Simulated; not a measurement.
# 1 ML Cr on Cu(111), fcc site, 2 substrate layers: which magnetic order is lowest

Does 1 ML Cr on Cu(111), fcc site, 2 substrate layers prefer parallel or opposed moments?

Calculated with an electronic-structure code; PBE; plane-wave spin-polarised DFT, collinear, PAW, self-consistent single point; PAW set soft_1.

**1. Starting point**

The cell holds 3 atoms: 2 Cu and 1 Cr. Cell: a = 2.556 Å, b = 2.556 Å, c = 18.177 Å, α = 90.0°, β = 90.0°, γ = 120.0°. pseudomorphic film on the measured substrate lattice, hard-sphere layer spacings, unrelaxed, 14 A of vacuum. Vacuum lies along c.

**2. Run 1 (ferro +)**

The density is converged from the given moments; the state reached depends on that start.

All moments start parallel, the simplest order.

Input file input.yaml:

```yaml
crystal:
  lattice:
    - [2.556191, 0.0, 0.0]
    - [-1.278096, 2.213726, 0.0]
    - [0.0, 0.0, 18.176575]
  atoms:
    - { symbol: Cu, position: [0.0, 0.0, 0.385111] }
    - { symbol: Cu, position: [0.666667, 0.333333, 0.499936] }
    - { symbol: Cr, position: [0.333333, 0.666667, 0.614889], spin: 2.5 }
magnetization:
  spin_polarized: true
kpoints:
  mp_grid: { grid: [16, 16, 1] }
hamiltonian:
  xc: pbe
  pseudopotentials: { kind: paw, paw: { folder: soft_1 } }
scf:
  occupations: { method: fermi_dirac, width: 0.1 }
  lower_state_search: "off"
checkpoint:
  write: ground.run
  compress: false
  write_wavefunctions: false
  write_every: 100000
```

Command:

```bash
> dft run input.yaml --threads 4 --pin off --max-ram 8192MiB --backend cpu --events-out ev --progress --plain --runs-dir out
```

Numbers of over 12 decimals in the logs are rounded to 6 here.

What it wrote:

```text
Warning: the atoms were moved onto the symmetric positions of the space group found under crystal.symmetry.tolerance 1.0e-5 (fractional; no operation is sought that the atoms, as they stand in a round, miss by more than twice it, and no atom is moved by as much as it), and the run uses the moved positions. Before a round's move an operation carried an atom to 2.56e-6 Å from where it should land, the largest such dist [...]
Engine: dft, aarch64-unknown-linux-gnu
Pseudopotentials: kind: paw
Pseudopotential: Cu, paw, valence charge 19, recommended cutoff 420 eV (normal), soft_1/Cu.paw
Pseudopotential: Cr, paw, valence charge 14, recommended cutoff 420 eV (normal), soft_1/Cr.paw
Functional definition: PBE
  parameter kappa = 0.804
  parameter beta = 0.066725
  exchange = pbe_x(kappa = kappa, mu = beta*pi^2/3)
  correlation = pbe_c(beta = beta)
Crystal: 3 atoms, lattice volume = 102.856 Å³
Basis set: ecut = 420 eV, 2047 PW (Γ)
Bands: 33, of which v1, the nominal top of the filled ones, is band 26 counted from 1 (25 counted from 0)
Symmetry: 6 space group operations
Space group: P3m1 (ITA 156), of the structure as read, at distance tolerance 4.7e-5 Å
Magnetic group: BNS 156.49 (UNI 1279), of the structure as read, at distance tolerance 4.7e-5 Å
k-points: 30 of 256 (time reversal used)
Non-local potential: Cu, projectors of the file, l = 0: 3, l = 1: 2, l = 2: 3, l = 3: 1
Non-local potential: Cr, projectors of the file, l = 0: 3, l = 1: 2, l = 2: 3, l = 3: 1
PAW form: soft (Blöchl's): semilocal exchange-correlation on the pseudo side does not see the compensation charge
PAW one-centre angular grid: Cu, 590 points (default); XC on 64 Gauss nodes
PAW one-centre angular grid: Cr, 590 points (default); XC on 64 Gauss nodes
Initial density: superposition of atomic densities (neutral atoms: chi_scale 0, normalization atom)
Starting moments: Σ|m| = 2.5 μB on 1 of 3 sites
Initial wavefunctions: pseudopotential atomic-orbital guess
Functional: x = pbe(κ = 0.804, μ = 0.219515), c = pbe(β = 0.066725)
SCF iter   1: F=—  HF=-16629.018315 eV  |F-HF|=—  |Δ(HF+E_count)|=         —  Δρ=1.04e-1 (↑1.04e-1 ↓9.76e-2)  dr2=4.14e1  dr2_m=1.62e0  M=1.467 μB ∫|m|=1.507 μB  β_m=0.30  ethr=3.10e-3  ⟨swp⟩=7.9  Hψ=9024  notcnv=0
preconditioner: auto → LDOS  [metal: Δε(μ)=0.013 eV  Ē_g=5.968 eV  σ=0.100 eV  W_gap=0.03  n_scr=14 (ndim 8)  ℏωp=19.4 eV  f_vac=0.580  D(μ)=4.38/eV (n_scr^D=16)]
spin=Collinear: LDOS preconditioning applied to the charge; magnetization (m = ρ↑ − ρ↓) channel mixes plain (no charge-response kernel on spin).
SCF iter   2: F=—  HF=-16626.497280 eV  |F-HF|=—  |Δ(HF+E_count)|=    2.52e0  Δρ=4.18e-2 (↑2.46e-2 ↓4.18e-2)  dr2=2.05e1  dr2_m=4.21e-1  M=1.709 μB ∫|m|=1.750 μB  β_m=0.30  ethr=3.10e-3  ⟨swp⟩=2.8  Hψ=4722  notcnv=0  defer=21
SCF iter   3: F=—  HF=-16626.323864 eV  |F-HF|=—  |Δ(HF+E_count)|=   1.73e-1  Δρ=4.89e-2 (↑3.41e-2 ↓4.89e-2)  dr2=1.89e1  dr2_m=2.03e-1  M=1.717 μB ∫|m|=1.755 μB  β_m=0.30  ethr=3.10e-3  ⟨swp⟩=2.1  Hψ=3512  notcnv=0  defer=25
SCF iter   4: F=—  HF=-16626.071725 eV  |F-HF|=—  |Δ(HF+E_count)|=   2.52e-1  Δρ=3.16e-2 (↑2.03e-2 ↓3.16e-2)  dr2=8.70e0  dr2_m=6.24e-2  M=1.777 μB ∫|m|=1.817 μB  β_m=0.30  ethr=3.10e-3  ⟨swp⟩=2.6  Hψ=2849  notcnv=0  defer=25
SCF iter   5: F=—  HF=-16625.899443 eV  |F-HF|=—  |Δ(HF+E_count)|=   1.72e-1  Δρ=1.32e-2 (↑1.06e-2 ↓1.32e-2)  dr2=2.67e-1  dr2_m=9.82e-2  M=1.651 μB ∫|m|=1.686 μB  β_m=0.30  ethr=3.10e-3  ⟨swp⟩=2.0  Hψ=2761  notcnv=0  defer=23
SCF iter   6: F=—  HF=-16625.928780 eV  |F-HF|=—  |Δ(HF+E_count)|=   2.93e-2  Δρ=1.03e-2 (↑9.64e-3 ↓1.03e-2)  dr2=6.21e-2  dr2_m=8.06e-2  M=1.592 μB ∫|m|=1.626 μB  β_m=0.30  ethr=5.13e-4  ⟨swp⟩=2.1  Hψ=2488  notcnv=0  defer=23
SCF iter   7: F=—  HF=-16625.968314 eV  |F-HF|=—  |Δ(HF+E_count)|=   3.95e-2  Δρ=8.44e-3 (↑8.44e-3 ↓8.13e-3)  dr2=1.27e-2  dr2_m=6.32e-2  M=1.545 μB ∫|m|=1.578 μB  β_m=0.30  ethr=1.20e-4  ⟨swp⟩=2.6  Hψ=3312  notcnv=0  defer=23
SCF iter   8: F=—  HF=-16625.979519 eV  |F-HF|=—  |Δ(HF+E_count)|=   1.12e-2  Δρ=7.80e-3 (↑7.80e-3 ↓7.51e-3)  dr2=5.11e-3  dr2_m=5.41e-2  M=1.492 μB ∫|m|=1.523 μB  β_m=0.30  ethr=2.44e-5  ⟨swp⟩=2.3  Hψ=3252  notcnv=0  defer=22
SCF iter   9: F=—  HF=-16625.987144 eV  |F-HF|=—  |Δ(HF+E_count)|=   7.62e-3  Δρ=6.66e-3 (↑6.54e-3 ↓6.66e-3)  dr2=3.14e-3  dr2_m=4.07e-2  M=1.455 μB ∫|m|=1.485 μB  β_m=0.30  ethr=9.83e-6  ⟨swp⟩=1.8  Hψ=2510  notcnv=0  defer=22
SCF iter  10: F=—  HF=-16625.993604 eV  |F-HF|=—  |Δ(HF+E_count)|=   6.46e-3  Δρ=5.86e-3 (↑5.86e-3 ↓5.71e-3)  dr2=1.00e-3  dr2_m=3.15e-2  M=1.421 μB ∫|m|=1.450 μB  β_m=0.30  ethr=6.03e-6  ⟨swp⟩=2.5  Hψ=3112  notcnv=0  defer=22
[...]
spin-set hold released at iteration 15 (site moments' squared step at or under half its running peak, from the soft ceiling on): the magnetisation degrees of freedom join the quasi-Newton model from the next iteration; the mixer history was flushed
[...]
SCF iter  29: F=—  HF=-16626.038125 eV  |F-HF|=—  |Δ(HF+E_count)|=   6.93e-7  Δρ=1.85e-5 (↑1.85e-5 ↓1.52e-5)  dr2=8.86e-7  dr2_m=2.66e-8  M=-0.002 μB ∫|m|=0.002 μB  β_m=0.65  ethr=1.51e-9  ⟨swp⟩=3.0  Hψ=4329  notcnv=0  defer=17
iter 30 did not close the SCF: its close was put off for a magnetic moment that had not settled (scf_convergence_deferred on its scf_iter line)
SCF iter  30: F=-16626.038125 eV  HF=-16626.038125 eV  |F-HF|=3.75e-8  |Δ(HF+E_count)|=   6.99e-8  Δρ=6.40e-6 (↑3.86e-6 ↓6.40e-6)  dr2=6.35e-8  dr2_m=5.95e-9  M=0.000 μB ∫|m|=0.000 μB  β_m=0.67  ethr=1.92e-10  ⟨swp⟩=1.5  Hψ=5278  notcnv=0
iter 31 did not close the SCF: its close was put off for a magnetic moment that had not settled (scf_convergence_deferred on its scf_iter line)
SCF iter  31: F=-16626.038125 eV  HF=-16626.038125 eV  |F-HF|=1.00e-8  |Δ(HF+E_count)|=   1.62e-8  Δρ=2.76e-6 (↑2.76e-6 ↓2.72e-6)  dr2=1.62e-8  dr2_m=1.83e-9  M=0.000 μB ∫|m|=0.000 μB  β_m=0.71  ethr=1.22e-10  ⟨swp⟩=1.0  Hψ=5068  notcnv=0
iter 32 did not close the SCF: its close was put off for a magnetic moment that had not settled (scf_convergence_deferred on its scf_iter line)
SCF iter  32: F=-16626.038125 eV  HF=-16626.038125 eV  |F-HF|=5.29e-9  |Δ(HF+E_count)|=   7.30e-9  Δρ=1.46e-6 (↑1.36e-6 ↓1.46e-6)  dr2=5.28e-9  dr2_m=1.52e-10  M=0.000 μB ∫|m|=0.000 μB  β_m=0.63  ethr=3.12e-11  ⟨swp⟩=1.0  Hψ=5257  notcnv=0
iter 33 did not close the SCF: its close was put off for a magnetic moment that had not settled (scf_convergence_deferred on its scf_iter line)
SCF iter  33: F=-16626.038125 eV  HF=-16626.038125 eV  |F-HF|=3.64e-11  |Δ(HF+E_count)|=  1.31e-10  Δρ=3.64e-7 (↑3.60e-7 ↓3.64e-7)  dr2=2.51e-10  dr2_m=7.82e-11  M=0.000 μB ∫|m|=0.000 μB  β_m=0.68  ethr=1.02e-11  ⟨swp⟩=1.1  Hψ=5081  notcnv=0
SCF iter  34: F=-16626.038125 eV  HF=-16626.038125 eV  |F-HF|=2.66e-10  |Δ(HF+E_count)|=  2.91e-10  Δρ=3.70e-7 (↑3.34e-7 ↓3.70e-7)  dr2=3.23e-10  dr2_m=1.19e-11  M=0.000 μB ∫|m|=0.000 μB  ethr=1.00e-12  ⟨swp⟩=1.4  Hψ=6249  notcnv=0
WARN: the starting moments were not kept: the SCF closed with an absolute magnetisation of 1.8e-5 μB, where they sum to 2.5 μB in size (1 site). That is at most 0.1 of that sum. Measured as dr2_m measures the in/out step, that magnetisation stands 2.6e-10 eV from none, at or under the dr2_threshold of 1.0e-7 eV: it is no larger than a step whose dr2_m would equal this threshold. The system may hold no moment; this SC [...]
SCF 1 converged in 34 iterations: F = -16626.038125 eV  dr2 = 3.23e-10
  greatest PAW one-centre occupation: 1.000 electrons in one spin orbital (limit 2), on the Cr atom at site 2 (counted from 0), in its partial waves of l = 0
SCF converged after 34 iterations
Magnetization: 0.0000 μB (26.0000 up, 26.0000 down)
Absolute magnetization: 0.0000 μB (∫|ρ↑−ρ↓|, with the PAW one-centre terms)
Spin contamination: 0.0000 ħ² per cell (⟨S²⟩ above its minimum at these occupations)
Per-site moments (μB) at R_I (Å): [(1.0132199069441469e-7, 1.054429), (1.092297099773712e-6, 1.054429), (1.3957321257324762e-5, 1.054429)]
Free energy (F): -16626.038125 eV
Harris-Foulkes:  -16626.038125 eV  (|F-HF|=2.66e-10)
Internal energy: -16625.937099 eV  (E = F + TS)
E sigma→0 (E₀):  -16625.987612 eV
Entropy (-TS):   -0.101026 eV (-33.675 meV/atom)
Fermi energy:    2.756428 eV
--- Per-component energies (eV) ---
  E_band       = -1621.166350
  E_kinetic    = 823.493951
  E_local      = -70861.888035  (includes V_loc(G=0)·N_el)
  E_nonlocal   = 1824.277605
  E_hartree    = 34335.667877
  E_xc         = -251.222980
  E_vxc        = -322.019953  (∫ρ·V_xc dr)
  E_paw        = -4850.535856  (= ΣΔE_a)
  E_vpaw       = -1756.366442  (= ΣTr[D̂ρ^β])
  E_aug_tail   = 0.002584  (compensation charges beyond the density's cutoff)
  E_ewald      = 22354.267755
  E_smearing   = -0.101026  (= −TS)
  E_closure    = 0.000000  (closes the sum)
  Σ components = -16626.038125   (vs F -16626.038125, Δ=0.00e0)
```

Wall time 14 s (4 threads of Arm Neoverse V2, shared host); peak memory 0.44 GiB.

The column dr2 measures how far the density is from self-consistency, as an energy; F and HF (Harris–Foulkes) agree once it is small.

The site moment vanishes on all atoms.

The run ends non-magnetic by the rule used here (no moment over 0.15 μB; the largest is 0.000).

**3. Order 2, typed as antiferro q=(0,1/2,0) +−**

Wavevectors q are in fractions of the reciprocal vectors of the first cell as typed.

Opposed moments come next; the k mesh has the same density, so that energies compare.

The cell is doubled to 6 atoms to hold this order.

input.yaml, the sections that differ from step 2:

```yaml
crystal:
  lattice:
    - [2.556191, 0.0, 0.0]
    - [-2.556192, 4.427452, 0.0]
    - [0.0, 0.0, 18.176575]
  atoms:
    - { symbol: Cu, position: [0.0, 0.0, 0.385111] }
    - { symbol: Cu, position: [0.0, 0.5, 0.385111] }
    - { symbol: Cu, position: [0.666667, 0.1666665, 0.499936] }
    - { symbol: Cu, position: [0.666667, 0.6666665, 0.499936] }
    - { symbol: Cr, position: [0.333333, 0.3333335, 0.614889], spin: 2.5 }
    - { symbol: Cr, position: [0.333333, 0.8333335, 0.614889], spin: -2.5 }
kpoints:
  mp_grid: { grid: [16, 8, 1] }
# magnetization, hamiltonian, scf, checkpoint: as in step 2
```

What it wrote:

```text
[...]
Crystal: 6 atoms, lattice volume = 205.712 Å³
Basis set: ecut = 420 eV, 4063 PW (Γ)
Bands: 66, of which v1, the nominal top of the filled ones, is band 52 counted from 1 (51 counted from 0)
Symmetry: 2 space group operations
[...]
k-points: 41 of 128 (time reversal used)
[...]
Starting moments: Σ|m| = 5 μB on 2 of 6 sites
Starting magnetic order: antiferromagnet; a translation exchanges its spin sublattices: spin-degenerate at every k-point
[...]
SCF iter   1: F=—  HF=-33258.660562 eV  |F-HF|=—  |Δ(HF+E_count)|=         —  Δρ=9.48e-2 (↑9.48e-2 ↓9.48e-2)  dr2=7.84e1  dr2_m=1.64e0  M=0.000 μB ∫|m|=3.867 μB  β_m=0.30  ethr=3.10e-3  ⟨swp⟩=8.4  Hψ=12098  notcnv=0  defer=45
[...]
SCF iter   8: F=—  HF=-33252.387498 eV  |F-HF|=—  |Δ(HF+E_count)|=   3.94e-3  Δρ=1.02e-3 (↑1.02e-3 ↓1.02e-3)  dr2=9.09e-3  dr2_m=4.39e-4  M=0.000 μB ∫|m|=5.183 μB  β_m=0.30  ethr=5.54e-6  ⟨swp⟩=2.0  Hψ=4006  notcnv=0  defer=113
[...]
spin-set hold released at iteration 8 (site moments contracting): the magnetisation degrees of freedom join the quasi-Newton model from the next iteration; the mixer history was flushed
SCF iter   9: F=—  HF=-33252.389619 eV  |F-HF|=—  |Δ(HF+E_count)|=   2.12e-3  Δρ=6.94e-4 (↑6.94e-4 ↓6.94e-4)  dr2=4.69e-3  dr2_m=4.55e-4  M=0.000 μB ∫|m|=5.194 μB  β_m=0.62  ethr=5.54e-6  ⟨swp⟩=1.0  Hψ=2741  notcnv=0  defer=112
[...]
SCF iter  18: F=-33252.393022 eV  HF=-33252.393022 eV  |F-HF|=2.04e-8  |Δ(HF+E_count)|=   2.46e-7  Δρ=2.50e-6 (↑2.50e-6 ↓2.50e-6)  dr2=2.71e-8  dr2_m=3.39e-9  M=0.000 μB ∫|m|=5.315 μB  ethr=9.62e-11  ⟨swp⟩=2.9  Hψ=5296  notcnv=0
SCF 1 converged in 18 iterations: F = -33252.393022 eV  dr2 = 2.71e-8
[...]
SCF converged after 18 iterations
Magnetization: 0.0000 μB (52.0000 up, 52.0000 down)
Absolute magnetization: 5.3425 μB (∫|ρ↑−ρ↓|, with the PAW one-centre terms)
[...]
Per-site moments (μB) at R_I (Å): [(-0.00363516, 1.054429), (0.00363516, 1.054429), (0.018344, 1.054429), (-0.018344, 1.054429), (2.301706, 1.054429), (-2.301706, 1.054429)]
Free energy (F): -33252.393022 eV
[...]
Internal energy: -33252.223881 eV  (E = F + TS)
E sigma→0 (E₀):  -33252.308452 eV
Entropy (-TS):   -0.169141 eV (-28.190 meV/atom)
Fermi energy:    2.876743 eV
[...]
```

Run time: 16 s. Hardware: 4 threads; peak memory 0.94 GiB; 62 s of CPU time.

Site moment by atom:

| atom | site moment (μB) |
| --- | --- |
| Cu1 | 0.00 |
| Cu2 | 0.00 |
| Cu3 | 0.02 |
| Cu4 | -0.02 |
| Cr5 | 2.30 |
| Cr6 | -2.30 |

The run ends antiferromagnetic, with moments up to 2.30 μB, 52.8 meV an atom below the first run in free energy.

**4. Energies of the orders**

Lowest of the starts tried; no proof of the ground state; «order kept» is no where a typed moment turned over or fell under 0.15 μB. Ranking, by row:

| typed order | final state | order kept | energy over the lowest (meV an atom) | energy (meV a magnetic atom) | largest moment (μB) | net moment (μB a cell) | atoms |
| --- | --- | --- | --- | --- | --- | --- | --- |
| antiferro q=(0,1/2,0) +- | antiferromagnetic | yes | 0 | 0 | 2.302 | 0 | 6 |
| ferro + | non-magnetic | no | 52.8 | 158.4 | 0 | 0 | 3 |

**5. Summary of results**

```json
{"lowest state found": "antiferromagnetic (typed antiferro q=(0,1/2,0) +−)", "largest site moment in that state": "2.30 μB", "net moment a cell in that state": "0 μB", "next state": "non-magnetic, 158 meV a magnetic atom higher"}
```

What this shows: Of the runs that finished, the antiferromagnetic state from the start «antiferro q=(0,1/2,0) +−» lies lowest, with moments up to 2.30 μB, 158 meV a magnetic atom below the next, a non-magnetic state. That difference is the free energy gained by forming the moments at this smearing; at zero width it is larger. 1 of 2 starts lost or turned typed moments, so their energies belong to the state reached, not the one typed. A coupling run on the lowest state with moments reads a negative rotation (-206 meV a cell at q = (0.38, -0.38, 0.00) of its cell, a point of a coarse mesh), so another order, collinear or not, may lie lower; for orders in the ranking the self-consistent energies outweigh this reading.

What this leaves open: Only free energies at a smearing of 0.1 eV are compared; with states at the Fermi level the differences shift at zero width. Only 2 distinct end states were reached, which is no proof of the ground state: further patterns and wavevectors are not in the ranking. The program's own search for lower states was off in the run that this rests on.

[Logs and program files are shortened in this print: banners, set-up blocks, solver, clock and traceback lines can be left out without a mark of their own.]

[Logs are printed without paths, hosts, clocks, repeated set-up lines and the standing remarks that a program may print on its own settings, such as how far it seeks lower states.]

[Hosts, paths, dates, database ids (printed as entryN), source tags and the programs' standing remarks are cut or masked in the printed files.]

[Where a cell is said to come from a database of computed structures, the database is the Materials Project.]
